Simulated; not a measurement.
# Residual resistivity of an alloy: Rh(111) with 4 layers of random Rh-Zn, 2x2

Aim: the residual resistivity of a random alloy, from Rh(111) with 4 layers of random Rh-Zn, 2x2 and longer regions.

Method: plane-wave DFT, PBE, PAW files; ballistic transport by layer matching (Landauer), zero bias; PAW set soft_1.

### 1. The starting structure

The cell holds 40 atoms: 36 Rh and 4 Zn. Cell: a = 5.378 Å, b = 5.378 Å, c = 22.012 Å, α = 93.5°, β = 86.5°, γ = 120.0°. It derives from Rh. Regions: lead, 24 atoms (24 Rh); scattering region, 16 atoms (4 Zn and 12 Rh). The structure is stacked along c, and the current runs across the ab planes.

### 2. With 4 alloy layers

In 4 layers a share of 0.25 of the sites is given to Zn at random. The layers about the cell's end stay perfect and serve as the lead. Disorder leaves little or no symmetry, which makes such runs dear. Energies from -0.05 to 0.05 eV in steps of 0.05 eV are too few for the program's thermal sum, so it prints no conductance; for a metal the transmission near the Fermi level serves, at a fraction of the cost.

File input.yaml:

```yaml
crystal:
  lattice:
    - [5.3783955991, 0.0, 0.0]
    - [-2.6891977995, 4.6578272204, 0.0]
    - [1.3445988998, -0.7763045367, 21.9572080876]
  atoms:
    - { symbol: Rh, position: [0.9916666667, 0.0083333333, 0.05] }
    - { symbol: Rh, position: [0.9916666667, 0.5083333333, 0.05] }
    - { symbol: Rh, position: [0.4916666667, 0.0083333333, 0.05] }
    - { symbol: Rh, position: [0.4916666667, 0.5083333333, 0.05] }
    - { symbol: Rh, position: [0.1416666667, 0.3583333333, 0.15] }
    - { symbol: Rh, position: [0.1416666667, 0.8583333333, 0.15] }
    - { symbol: Rh, position: [0.6416666667, 0.3583333333, 0.15] }
    - { symbol: Rh, position: [0.6416666667, 0.8583333333, 0.15] }
    - { symbol: Rh, position: [0.2916666667, 0.2083333333, 0.25] }
    - { symbol: Rh, position: [0.2916666667, 0.7083333333, 0.25] }
    - { symbol: Rh, position: [0.7916666667, 0.2083333333, 0.25] }
    - { symbol: Rh, position: [0.7916666667, 0.7083333333, 0.25] }
    - { symbol: Zn, position: [0.9416666667, 0.0583333333, 0.35] }
    - { symbol: Rh, position: [0.9416666667, 0.5583333333, 0.35] }
    - { symbol: Rh, position: [0.4416666667, 0.0583333333, 0.35] }
    - { symbol: Rh, position: [0.4416666667, 0.5583333333, 0.35] }
    - { symbol: Rh, position: [0.0916666667, 0.4083333333, 0.45] }
    - { symbol: Rh, position: [0.0916666667, 0.9083333333, 0.45] }
    - { symbol: Zn, position: [0.5916666667, 0.4083333333, 0.45] }
    - { symbol: Rh, position: [0.5916666667, 0.9083333333, 0.45] }
    - { symbol: Rh, position: [0.2416666667, 0.2583333333, 0.55] }
    - { symbol: Rh, position: [0.2416666667, 0.7583333333, 0.55] }
    - { symbol: Rh, position: [0.7416666667, 0.2583333333, 0.55] }
    - { symbol: Rh, position: [0.7416666667, 0.7583333333, 0.55] }
    - { symbol: Zn, position: [0.8916666667, 0.1083333333, 0.65] }
    - { symbol: Rh, position: [0.8916666667, 0.6083333333, 0.65] }
    - { symbol: Rh, position: [0.3916666667, 0.1083333333, 0.65] }
    - { symbol: Zn, position: [0.3916666667, 0.6083333333, 0.65] }
    - { symbol: Rh, position: [0.0416666667, 0.4583333333, 0.75] }
    - { symbol: Rh, position: [0.0416666667, 0.9583333333, 0.75] }
    - { symbol: Rh, position: [0.5416666667, 0.4583333333, 0.75] }
    - { symbol: Rh, position: [0.5416666667, 0.9583333333, 0.75] }
    - { symbol: Rh, position: [0.1916666667, 0.3083333333, 0.85] }
    - { symbol: Rh, position: [0.1916666667, 0.8083333333, 0.85] }
    - { symbol: Rh, position: [0.6916666667, 0.3083333333, 0.85] }
    - { symbol: Rh, position: [0.6916666667, 0.8083333333, 0.85] }
    - { symbol: Rh, position: [0.8416666667, 0.1583333333, 0.95] }
    - { symbol: Rh, position: [0.8416666667, 0.6583333333, 0.95] }
    - { symbol: Rh, position: [0.3416666667, 0.1583333333, 0.95] }
    - { symbol: Rh, position: [0.3416666667, 0.6583333333, 0.95] }
kpoints:
  mp_grid: { grid: [5, 5, 1] }
hamiltonian:
  xc: pbe
  pseudopotentials: { kind: paw, paw: { folder: soft_1 } }
scf:
  occupations: { method: fermi_dirac, width: 0.1 }
output:
  transmission:
    leads: [[0, 4]]
    kmesh: [10, 10]
    e_range: [-0.05, 0.05]
    de: 0.05
  write_potential: true
  write_density: true
  volumetric_format: npy
```

Launch:

```console
> dft run input.yaml --threads 4 --pin off --max-ram 15360MiB --backend cpu --events-out ev --progress --plain --runs-dir out
```

Numbers of over 12 decimals in the logs are rounded to 6 here.

Output:

```text
Engine: dft, aarch64-unknown-linux-gnu
Pseudopotentials: kind: paw
Pseudopotential: Rh, paw, valence charge 17, recommended cutoff 420 eV (normal), soft_1/Rh.paw
Pseudopotential: Zn, paw, valence charge 12, recommended cutoff 420 eV (normal), soft_1/Zn.paw
Functional definition: PBE
  parameter kappa = 0.804
  parameter beta = 0.066725
  exchange = pbe_x(kappa = kappa, mu = beta*pi^2/3)
  correlation = pbe_c(beta = beta)
Crystal: 40 atoms, lattice volume = 550.064 Å³
Basis set: ecut = 420 eV, 10671 PW (Γ)
Bands: 396, of which v1, the nominal top of the filled ones, is band 330 counted from 1 (329 counted from 0)
Symmetry: 2 space group operations
Space group: Cm (ITA 8), of the structure as read, at distance tolerance 8.2e-5 Å
k-points: 9 of 25 (time reversal used)
Non-local potential: Rh, projectors of the file, l = 0: 3, l = 1: 2, l = 2: 2, l = 3: 1
Non-local potential: Zn, projectors of the file, l = 0: 2, l = 1: 2, l = 2: 3, l = 3: 1
PAW form: soft (Blöchl's): semilocal exchange-correlation on the pseudo side does not see the compensation charge
PAW one-centre angular grid: Rh, 590 points (default); XC on 64 Gauss nodes
PAW one-centre angular grid: Zn, 590 points (default); XC on 64 Gauss nodes
Initial density: superposition of atomic densities (chi_scale 0.1, normalization cell, long waves of neutral atoms (reshape's long-wave potential 4.92 eV rms, cloud 2.64 Å wide))
Initial wavefunctions: pseudopotential atomic-orbital guess
Functional: x = pbe(κ = 0.804, μ = 0.219515), c = pbe(β = 0.066725)
SCF iter   1: F=—  HF=-243807.242555 eV  |F-HF|=—  |Δ(HF+E_count)|=         —  Δρ=1.22e-1  dr2=1.24e2  ethr=3.10e-3  ⟨swp⟩=5.2  Hψ=11961  notcnv=0  defer=113
preconditioner: auto → Kerker (q_TF=auto, 2.812 Å⁻¹)  [metal: Δε(μ)=0.020 eV  Ē_g=7.165 eV  σ=0.100 eV  W_gap=0.05  n_scr=218 (ndim 8)  ℏωp=30.5 eV  f_vac=0.000  D(μ)=38.57/eV (n_scr^D=368)]
SCF iter   2: F=—  HF=-243789.204123 eV  |F-HF|=—  |Δ(HF+E_count)|=    1.80e1  Δρ=5.47e-2  dr2=2.94e1  ethr=3.10e-3  ⟨swp⟩=2.0  Hψ=6166  notcnv=0  defer=202
SCF iter   3: F=—  HF=-243785.093502 eV  |F-HF|=—  |Δ(HF+E_count)|=    4.11e0  Δρ=1.42e-2  dr2=1.92e0  ethr=3.10e-3  ⟨swp⟩=2.0  Hψ=6082  notcnv=0  defer=211
SCF iter   4: F=—  HF=-243784.889866 eV  |F-HF|=—  |Δ(HF+E_count)|=   2.04e-1  Δρ=9.15e-3  dr2=4.29e-1  ethr=2.91e-4  ⟨swp⟩=2.0  Hψ=5568  notcnv=0  defer=216
SCF iter   5: F=—  HF=-243784.836172 eV  |F-HF|=—  |Δ(HF+E_count)|=   5.37e-2  Δρ=1.69e-3  dr2=6.69e-2  ethr=6.50e-5  ⟨swp⟩=2.0  Hψ=5924  notcnv=0  defer=217
SCF iter   6: F=—  HF=-243784.829290 eV  |F-HF|=—  |Δ(HF+E_count)|=   6.88e-3  Δρ=5.96e-4  dr2=3.25e-3  ethr=1.01e-5  ⟨swp⟩=2.0  Hψ=3615  notcnv=0  defer=217
SCF iter   7: F=—  HF=-243784.829505 eV  |F-HF|=—  |Δ(HF+E_count)|=   2.14e-4  Δρ=4.12e-4  dr2=2.98e-3  ethr=4.92e-7  ⟨swp⟩=2.0  Hψ=4673  notcnv=0  defer=217
SCF iter   8: F=—  HF=-243784.829317 eV  |F-HF|=—  |Δ(HF+E_count)|=   1.88e-4  Δρ=2.59e-4  dr2=7.21e-4  ethr=4.52e-7  ⟨swp⟩=2.0  Hψ=3870  notcnv=0  defer=217
SCF iter   9: F=—  HF=-243784.829228 eV  |F-HF|=—  |Δ(HF+E_count)|=   8.92e-5  Δρ=6.81e-5  dr2=1.18e-4  ethr=1.09e-7  ⟨swp⟩=2.0  Hψ=4326  notcnv=0  defer=217
SCF iter  10: F=—  HF=-243784.829220 eV  |F-HF|=—  |Δ(HF+E_count)|=   7.19e-6  Δρ=2.60e-5  dr2=1.89e-5  ethr=1.79e-8  ⟨swp⟩=2.0  Hψ=3708  notcnv=0  defer=217
SCF iter  11: F=—  HF=-243784.830097 eV  |F-HF|=—  |Δ(HF+E_count)|=   8.76e-4  Δρ=7.61e-6  dr2=1.51e-6  ethr=2.86e-9  ⟨swp⟩=2.0  Hψ=3566  notcnv=0  defer=217
SCF iter  12: F=—  HF=-243784.830097 eV  |F-HF|=—  |Δ(HF+E_count)|=   1.77e-7  Δρ=5.22e-6  dr2=2.51e-7  ethr=2.29e-10  ⟨swp⟩=2.0  Hψ=3604  notcnv=0  defer=217
SCF iter  13: F=-243784.830097 eV  HF=-243784.830097 eV  |F-HF|=9.55e-8  |Δ(HF+E_count)|=  2.33e-10  Δρ=3.83e-6  dr2=5.24e-8  ethr=1.52e-11  ⟨swp⟩=10.0  Hψ=8402  notcnv=0
SCF 1 converged in 13 iterations: F = -243784.830097 eV  dr2 = 5.24e-8
  greatest PAW one-centre occupation: 1.000 electrons in one spin orbital (limit 2), on the Rh atom at site 9 (counted from 0), in its partial waves of l = 0
transmission: 121 of 1209 steps passed
transmission: 244 of 1209 steps passed
[...]
transmission: 1209 of 1209 steps passed
SCF converged after 13 iterations
Free energy (F): -243784.830097 eV
Harris-Foulkes:  -243784.830097 eV  (|F-HF|=9.55e-8)
Internal energy: -243783.260091 eV  (E = F + TS)
E sigma→0 (E₀):  -243784.045094 eV
Entropy (-TS):   -1.570006 eV (-39.250 meV/atom)
Fermi energy:    21.235108 eV
--- Per-component energies (eV) ---
  E_band       = -2961.737027
  E_kinetic    = 19950.891438
  E_local      = -61976.789809  (includes V_loc(G=0)·N_el)
  E_nonlocal   = 14014.323584
  E_hartree    = 23230.673820
  E_xc         = -7586.481793
  E_vxc        = -9331.647082  (∫ρ·V_xc dr)
  E_paw        = -137309.699962  (= ΣΔE_a)
  E_vpaw       = -12079.878285  (= ΣTr[D̂ρ^β])
  E_aug_tail   = 0.000885  (compensation charges beyond the density's cutoff)
  E_ewald      = -94106.178255
  E_smearing   = -1.570006  (= −TS)
  E_closure    = 0.000000  (closes the sum)
  Σ components = -243784.830097   (vs F -243784.830097, Δ=0.00e0)
--- Band table (eV; the first three rows and the last of 9) ---
  k-point 0: bands = [... 326 lower, 21.7915, 21.8165, 21.8174, 21.8190, 21.8213, 21.8441, 21.8701, 21.8755, ... 62 higher]
  k-point 1: bands = [... 326 lower, 21.4101, 21.4210, 21.4594, 21.4830, 21.5143, 21.5315, 21.5556, 21.6055, ... 62 higher]
  k-point 2: bands = [... 326 lower, 20.7637, 20.7901, 20.8285, 20.8691, 20.9183, 20.9341, 20.9847, 21.0623, ... 62 higher]
  k-point 8: bands = [... 326 lower, 20.7380, 20.7937, 20.8597, 20.8829, 20.9246, 21.0560, 21.0934, 21.1170, ... 62 higher]
--- Transmission ---
  basis      : 211 plane waves across, 39 finite elements along
  points     : 31, standing for a mesh of 10 x 10
  energies   : 3 from -0.050000 to 0.050000 eV about the Fermi level, 0.050000 eV apart; the leads are filled to 0.000000 eV, and channels, transmission and decay are at 0.000000 eV
  crystal 0  : Rh4, at the sites [0, 4], period 2.1957 Å, over 13.17 Å; its Hamiltonian steps by up to 43.9 meV: too much for a lead, lay more layers or, if its atoms are ordered, name the step of that order
    offset         : up to 0.0000 Å between an atom of the period and one for which it stands
    channels       : 7.080000e0 a spin
    conductance    : none, the energies end too early or step too widely for 300 K: set another output.transmission.e_range or a lower de, or, where they end at an eighth of basis.ecutwfc, a higher one
  junction   : crystal 0 to crystal 0, 0.70 to 20.46 Å
    transmission   : 2.595533e0 a spin
    conductance    : none, the energies end too early or step too widely for 300 K: set another output.transmission.e_range or a lower de, or, where they end at an eighth of basis.ecutwfc, a higher one
```

Elapsed: 4 min, on 4 threads of Arm Neoverse V2, shared host; peak memory 4.5 GiB.

This step gave:

```
free energy                                    : -243784.8301 eV
energy at zero smearing                        : -243784.0451 eV
Fermi energy                                   : 21.24 eV
cell area                                      : 25.05 Å²
transmission per spin nearest the Fermi level  : 2.596
open channels per spin nearest the Fermi level : 7.08
step of the lead's potential                   : 43.9 meV
```

Per spin. Table of transmission, zone mean by energy, zero at the Fermi level:

```csv
energy (eV),"transmission, zone mean"
-0.0500,2.50
0.0000,2.60
0.0500,2.62
```

Per spin. The open channels, zone mean, lead by energy, zero at the Fermi level:

```csv
energy (eV),"open channels, zone mean, lead"
-0.0500,6.72
0.0000,7.08
0.0500,7.08
```

Transmission over k1 and k2. At 0.0000 eV from the Fermi level.

Values, 10 rows by 10 columns:
```
2.41 2.25 2.49 2.79 2.50 2.76 2.64 2.38 2.57 1.82
2.30 2.49 3.17 2.70 2.40 2.46 2.60 2.32 2.61 2.57
2.11 2.79 2.70 2.16 2.90 2.24 2.09 2.80 2.32 2.38
2.70 2.50 2.40 2.90 3.58 3.79 2.27 2.09 2.60 2.64
2.79 2.76 2.46 2.24 3.79 5.68 3.79 2.24 2.46 2.76
2.70 2.64 2.60 2.09 2.27 3.79 3.58 2.90 2.40 2.50
2.11 2.38 2.32 2.80 2.09 2.24 2.90 2.16 2.70 2.79
2.30 2.57 2.61 2.32 2.60 2.46 2.40 2.70 3.17 2.49
2.41 1.82 2.57 2.38 2.64 2.76 2.50 2.79 2.49 2.25
2.39 2.41 2.30 2.11 2.70 2.79 2.70 2.11 2.30 2.41
```
Columns: k1 (b1) from -0.5 to 0.4; rows upwards: k2 (b2) from -0.5 to 0.4.

Open channels over k1 and k2. At 0.0000 eV from the Fermi level.

Values, 10 rows by 10 columns:
```
 6.0  6.0  6.0 10.0  6.0  6.0  6.0  6.0 10.0  6.0
 6.0  6.0  7.0  8.0  8.0  7.0  6.0  6.0 10.0 10.0
 6.0 10.0  8.0  6.0  7.0  6.0  8.0 10.0  6.0  6.0
 6.0  6.0  8.0  7.0  9.0  9.0  7.0  8.0  6.0  6.0
 6.0  6.0  7.0  6.0  9.0 12.0  9.0  6.0  7.0  6.0
 6.0  6.0  6.0  8.0  7.0  9.0  9.0  7.0  8.0  6.0
 6.0  6.0  6.0 10.0  8.0  6.0  7.0  6.0  8.0 10.0
 6.0 10.0 10.0  6.0  6.0  7.0  8.0  8.0  7.0  6.0
 6.0  6.0 10.0  6.0  6.0  6.0  6.0 10.0  6.0  6.0
 6.0  6.0  6.0  6.0  6.0  6.0  6.0  6.0  6.0  6.0
```
Columns: k1 (b1) from -0.5 to 0.4; rows upwards: k2 (b2) from -0.5 to 0.4.

Over the solved energies the transmission per spin lies between 2.50 and 2.62, out of 6.96 channels of the lead on average (up to 7.08). The log calls the step of a lead's potential too much.

### 3. With 8 alloy layers

In 8 layers a share of 0.25 of the sites is given to Zn at random. A fresh draw is used; the growth of the resistance with length is what counts.

System of this step: Rh(111) with 8 layers of random Rh-Zn, 2x2. The cell holds 56 atoms: 48 Rh and 8 Zn. Its edges and angles: a = 5.378 Å, b = 5.378 Å, c = 30.779 Å, α = 87.5°, β = 92.5°, γ = 120.0°. It derives from Rh. Regions: lead, 24 atoms (24 Rh); scattering region, 32 atoms (24 Rh and 8 Zn). The structure is stacked along c, and the current runs across the ab planes.

File input.yaml:

```yaml
crystal:
  lattice:
    - [5.3783955991, 0.0, 0.0]
    - [-2.6891977995, 4.6578272204, 0.0]
    - [-1.3445988998, 0.7763045367, 30.7400913226]
  atoms:
    - { symbol: Rh, position: [0.005952381, 0.994047619, 0.0357142857] }
    - { symbol: Rh, position: [0.005952381, 0.494047619, 0.0357142857] }
    - { symbol: Rh, position: [0.505952381, 0.994047619, 0.0357142857] }
    - { symbol: Rh, position: [0.505952381, 0.494047619, 0.0357142857] }
    - { symbol: Rh, position: [0.1845238095, 0.3154761905, 0.1071428571] }
    - { symbol: Rh, position: [0.1845238095, 0.8154761905, 0.1071428571] }
    - { symbol: Rh, position: [0.6845238095, 0.3154761905, 0.1071428571] }
    - { symbol: Rh, position: [0.6845238095, 0.8154761905, 0.1071428571] }
    - { symbol: Rh, position: [0.3630952381, 0.1369047619, 0.1785714286] }
    - { symbol: Rh, position: [0.3630952381, 0.6369047619, 0.1785714286] }
    - { symbol: Rh, position: [0.8630952381, 0.1369047619, 0.1785714286] }
    - { symbol: Rh, position: [0.8630952381, 0.6369047619, 0.1785714286] }
    - { symbol: Rh, position: [0.0416666667, 0.9583333333, 0.25] }
    - { symbol: Rh, position: [0.0416666667, 0.4583333333, 0.25] }
    - { symbol: Rh, position: [0.5416666667, 0.9583333333, 0.25] }
    - { symbol: Rh, position: [0.5416666667, 0.4583333333, 0.25] }
    - { symbol: Rh, position: [0.2202380952, 0.2797619048, 0.3214285714] }
    - { symbol: Rh, position: [0.2202380952, 0.7797619048, 0.3214285714] }
    - { symbol: Rh, position: [0.7202380952, 0.2797619048, 0.3214285714] }
    - { symbol: Rh, position: [0.7202380952, 0.7797619048, 0.3214285714] }
    - { symbol: Rh, position: [0.3988095238, 0.1011904762, 0.3928571429] }
    - { symbol: Zn, position: [0.3988095238, 0.6011904762, 0.3928571429] }
    - { symbol: Rh, position: [0.8988095238, 0.1011904762, 0.3928571429] }
    - { symbol: Rh, position: [0.8988095238, 0.6011904762, 0.3928571429] }
    - { symbol: Zn, position: [0.0773809524, 0.9226190476, 0.4642857143] }
    - { symbol: Rh, position: [0.0773809524, 0.4226190476, 0.4642857143] }
    - { symbol: Rh, position: [0.5773809524, 0.9226190476, 0.4642857143] }
    - { symbol: Zn, position: [0.5773809524, 0.4226190476, 0.4642857143] }
    - { symbol: Zn, position: [0.255952381, 0.244047619, 0.5357142857] }
    - { symbol: Rh, position: [0.255952381, 0.744047619, 0.5357142857] }
    - { symbol: Rh, position: [0.755952381, 0.244047619, 0.5357142857] }
    - { symbol: Rh, position: [0.755952381, 0.744047619, 0.5357142857] }
    - { symbol: Rh, position: [0.4345238095, 0.0654761905, 0.6071428571] }
    - { symbol: Rh, position: [0.4345238095, 0.5654761905, 0.6071428571] }
    - { symbol: Rh, position: [0.9345238095, 0.0654761905, 0.6071428571] }
    - { symbol: Rh, position: [0.9345238095, 0.5654761905, 0.6071428571] }
    - { symbol: Rh, position: [0.1130952381, 0.8869047619, 0.6785714286] }
    - { symbol: Zn, position: [0.1130952381, 0.3869047619, 0.6785714286] }
    - { symbol: Rh, position: [0.6130952381, 0.8869047619, 0.6785714286] }
    - { symbol: Rh, position: [0.6130952381, 0.3869047619, 0.6785714286] }
    - { symbol: Zn, position: [0.2916666667, 0.2083333333, 0.75] }
    - { symbol: Rh, position: [0.2916666667, 0.7083333333, 0.75] }
    - { symbol: Zn, position: [0.7916666667, 0.2083333333, 0.75] }
    - { symbol: Zn, position: [0.7916666667, 0.7083333333, 0.75] }
    - { symbol: Rh, position: [0.4702380952, 0.0297619048, 0.8214285714] }
    - { symbol: Rh, position: [0.4702380952, 0.5297619048, 0.8214285714] }
    - { symbol: Rh, position: [0.9702380952, 0.0297619048, 0.8214285714] }
    - { symbol: Rh, position: [0.9702380952, 0.5297619048, 0.8214285714] }
    - { symbol: Rh, position: [0.1488095238, 0.8511904762, 0.8928571429] }
    - { symbol: Rh, position: [0.1488095238, 0.3511904762, 0.8928571429] }
    - { symbol: Rh, position: [0.6488095238, 0.8511904762, 0.8928571429] }
    - { symbol: Rh, position: [0.6488095238, 0.3511904762, 0.8928571429] }
    - { symbol: Rh, position: [0.3273809524, 0.1726190476, 0.9642857143] }
    - { symbol: Rh, position: [0.3273809524, 0.6726190476, 0.9642857143] }
    - { symbol: Rh, position: [0.8273809524, 0.1726190476, 0.9642857143] }
    - { symbol: Rh, position: [0.8273809524, 0.6726190476, 0.9642857143] }
kpoints:
  mp_grid: { grid: [5, 5, 1] }
hamiltonian:
  xc: pbe
  pseudopotentials: { kind: paw, paw: { folder: soft_1 } }
scf:
  occupations: { method: fermi_dirac, width: 0.1 }
output:
  transmission:
    leads: [[0, 4]]
    kmesh: [10, 10]
    e_range: [-0.05, 0.05]
    de: 0.05
  write_potential: true
  write_density: true
  volumetric_format: npy
```

Output:

```text
[...]
Crystal: 56 atoms, lattice volume = 770.090 Å³
Basis set: ecut = 420 eV, 14937 PW (Γ)
Bands: 548, of which v1, the nominal top of the filled ones, is band 456 counted from 1 (455 counted from 0)
Symmetry: 1 space group operations
[...]
k-points: 13 of 25 (time reversal used)
[...]
SCF iter   1: F=—  HF=-333933.685784 eV  |F-HF|=—  |Δ(HF+E_count)|=         —  Δρ=1.32e-1  dr2=3.46e2  ethr=3.10e-3  ⟨swp⟩=5.7  Hψ=24485  notcnv=0  defer=243
[...]
SCF iter  14: F=-333898.090385 eV  HF=-333898.090385 eV  |F-HF|=3.44e-8  |Δ(HF+E_count)|=   4.31e-8  Δρ=1.27e-6  dr2=3.51e-8  ethr=1.10e-11  ⟨swp⟩=9.2  Hψ=20955  notcnv=0
SCF 1 converged in 14 iterations: F = -333898.090385 eV  dr2 = 3.51e-8
[...]
transmission: 288 of 2860 steps passed
transmission: 574 of 2860 steps passed
[...]
transmission: 2860 of 2860 steps passed
SCF converged after 14 iterations
Free energy (F): -333898.090385 eV
[...]
Internal energy: -333895.834955 eV  (E = F + TS)
E sigma→0 (E₀):  -333896.962670 eV
Entropy (-TS):   -2.255430 eV (-40.276 meV/atom)
Fermi energy:    20.792038 eV
[...]
--- Band table (eV; the first three rows and the last of 13) ---
  k-point 0: bands = [... 452 lower, 21.3039, 21.3356, 21.3641, 21.3648, 21.3656, 21.3659, 21.3941, 21.3951, ... 88 higher]
  k-point 1: bands = [... 452 lower, 20.9709, 20.9959, 21.0118, 21.0162, 21.0537, 21.0630, 21.0785, 21.0971, ... 88 higher]
  k-point 2: bands = [... 452 lower, 20.3574, 20.4146, 20.4419, 20.4958, 20.5365, 20.5793, 20.5958, 20.6183, ... 88 higher]
  k-point 12: bands = [... 452 lower, 20.7099, 20.7393, 20.7690, 20.7863, 20.8272, 20.8497, 20.8535, 20.8715, ... 88 higher]
--- Transmission ---
  basis      : 211 plane waves across, 55 finite elements along
  points     : 52, standing for a mesh of 10 x 10
[...]
channels       : 7.200000e0 a spin
[...]
junction   : crystal 0 to crystal 0, 2.89 to 31.44 Å
    transmission   : 1.840861e0 a spin
[...]
```

Elapsed: 12 min, on 4 threads; peak memory 8.4 GiB; 46 min of CPU time.

This step gave:

- free energy: -333898.0904 eV
- energy at zero smearing: -333896.9627 eV
- Fermi energy: 20.79 eV
- transmission per spin nearest the Fermi level: 1.841
- open channels per spin nearest the Fermi level: 7.2
- step of the lead's potential: 11.2 meV

Per spin. Transmission, zone mean against energy, zero at the Fermi level:

```csv
energy (eV),"transmission, zone mean"
-0.0500,1.79
0.0000,1.84
0.0500,1.82
```

Over the solved energies the transmission per spin lies between 1.79 and 1.84, out of 7 channels of the lead on average (up to 7.2).

[end of part 1 of 2]

[Logs are printed without paths, hosts, clocks, repeated set-up lines and the standing remarks that a program may print on its own settings, such as how far it seeks lower states.]

[Hosts, paths, dates, database ids (printed as entryN), source tags and the programs' standing remarks are cut or masked in the printed files.]
